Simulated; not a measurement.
Computed results, one entry a study.

**Twisted Ti2CO2 MXene bilayer, 21.79° (70 atoms): support functions against a reference**

The cell holds 70 atoms: 14 C, 28 Ti and 28 O. Its edges and angles: a = 8.017 Å, b = 8.017 Å, c = 23.630 Å, α = 90.0°, β = 90.0°, γ = 120.0°. It derives from Ti2CO2 (Ti2CO2 MXene). Ti2CO2 MXene (a = 3.03 A) under Ti2CO2 MXene (a = 3.03 A), bilayer, commensurate cell of 7 unit cells a layer, twist 21.79 deg; facing atoms 2.75 A apart; 12 A of vacuum; flat layers, displaced by a Gaussian of 0.01 A. Regions: layer 1, 35 atoms (7 C, 14 Ti and 14 O); layer 2, 35 atoms (7 C, 14 Ti and 14 O). Vacuum lies along c.

- method: Kohn-Sham DFT, PBE+D4, PAW (set soft_2), plane waves (and 2 further levels or steps)
- program: unnamed code
- settings of one run: cutoff 420 eV, 3×3×1 k-mesh, Gaussian occupations, smearing width 0.05 eV, threads 4, repeats 1×1×1, PAW set soft 2
- cost: 8 runs, 32 min in all on 4 threads of Intel Xeon Platinum 8375C at 2.90GHz (Ice Lake), shared host (the runs of this entry)
- notes: This run has no spin polarisation, although Ti can carry a moment. The program’s warnings: slots ram shed and xc potential rough in thin density. The highest filled and lowest empty levels differ by 0.351 eV (on the run’s k-points); a semilocal functional tends to put such gaps too low. The geometry was built by rule, was displaced at random and isn’t relaxed at this level: its force components are 0.18 eV/Å r.m.s. Beside vacuum, support functions can miss their usual error bounds without a warning. The main run has no spin polarisation, so moments on Ti can’t form in it, and no Hubbard term.
- free energy per atom: -1278.2680 eV/atom
- r.m.s. force component: 0.1788 eV/Å
- spacing of highest filled and lowest empty level: 0.3509 eV
- potential in mid-vacuum, over the Fermi level: 5.557 eV
- wall time of the 8 DFT runs: 32 min

Against plane waves at 420 eV, the forces differ by 0.9 meV/Å (0.50 %) with support functions medium, and by 0.80 meV/Å in the closest run (support functions medium, spacing 0.165 Å). At 70 atoms the fastest of the runs at a preset level, support functions low, takes roughly 1.4 times the time of plane waves (whose run also made extra analyses, so the like-for-like ratio is larger), in 19 SCF cycles against 13.

[Hosts, paths, dates, database ids (printed as entryN), source tags and the programs' standing remarks are cut or masked in the printed files.]
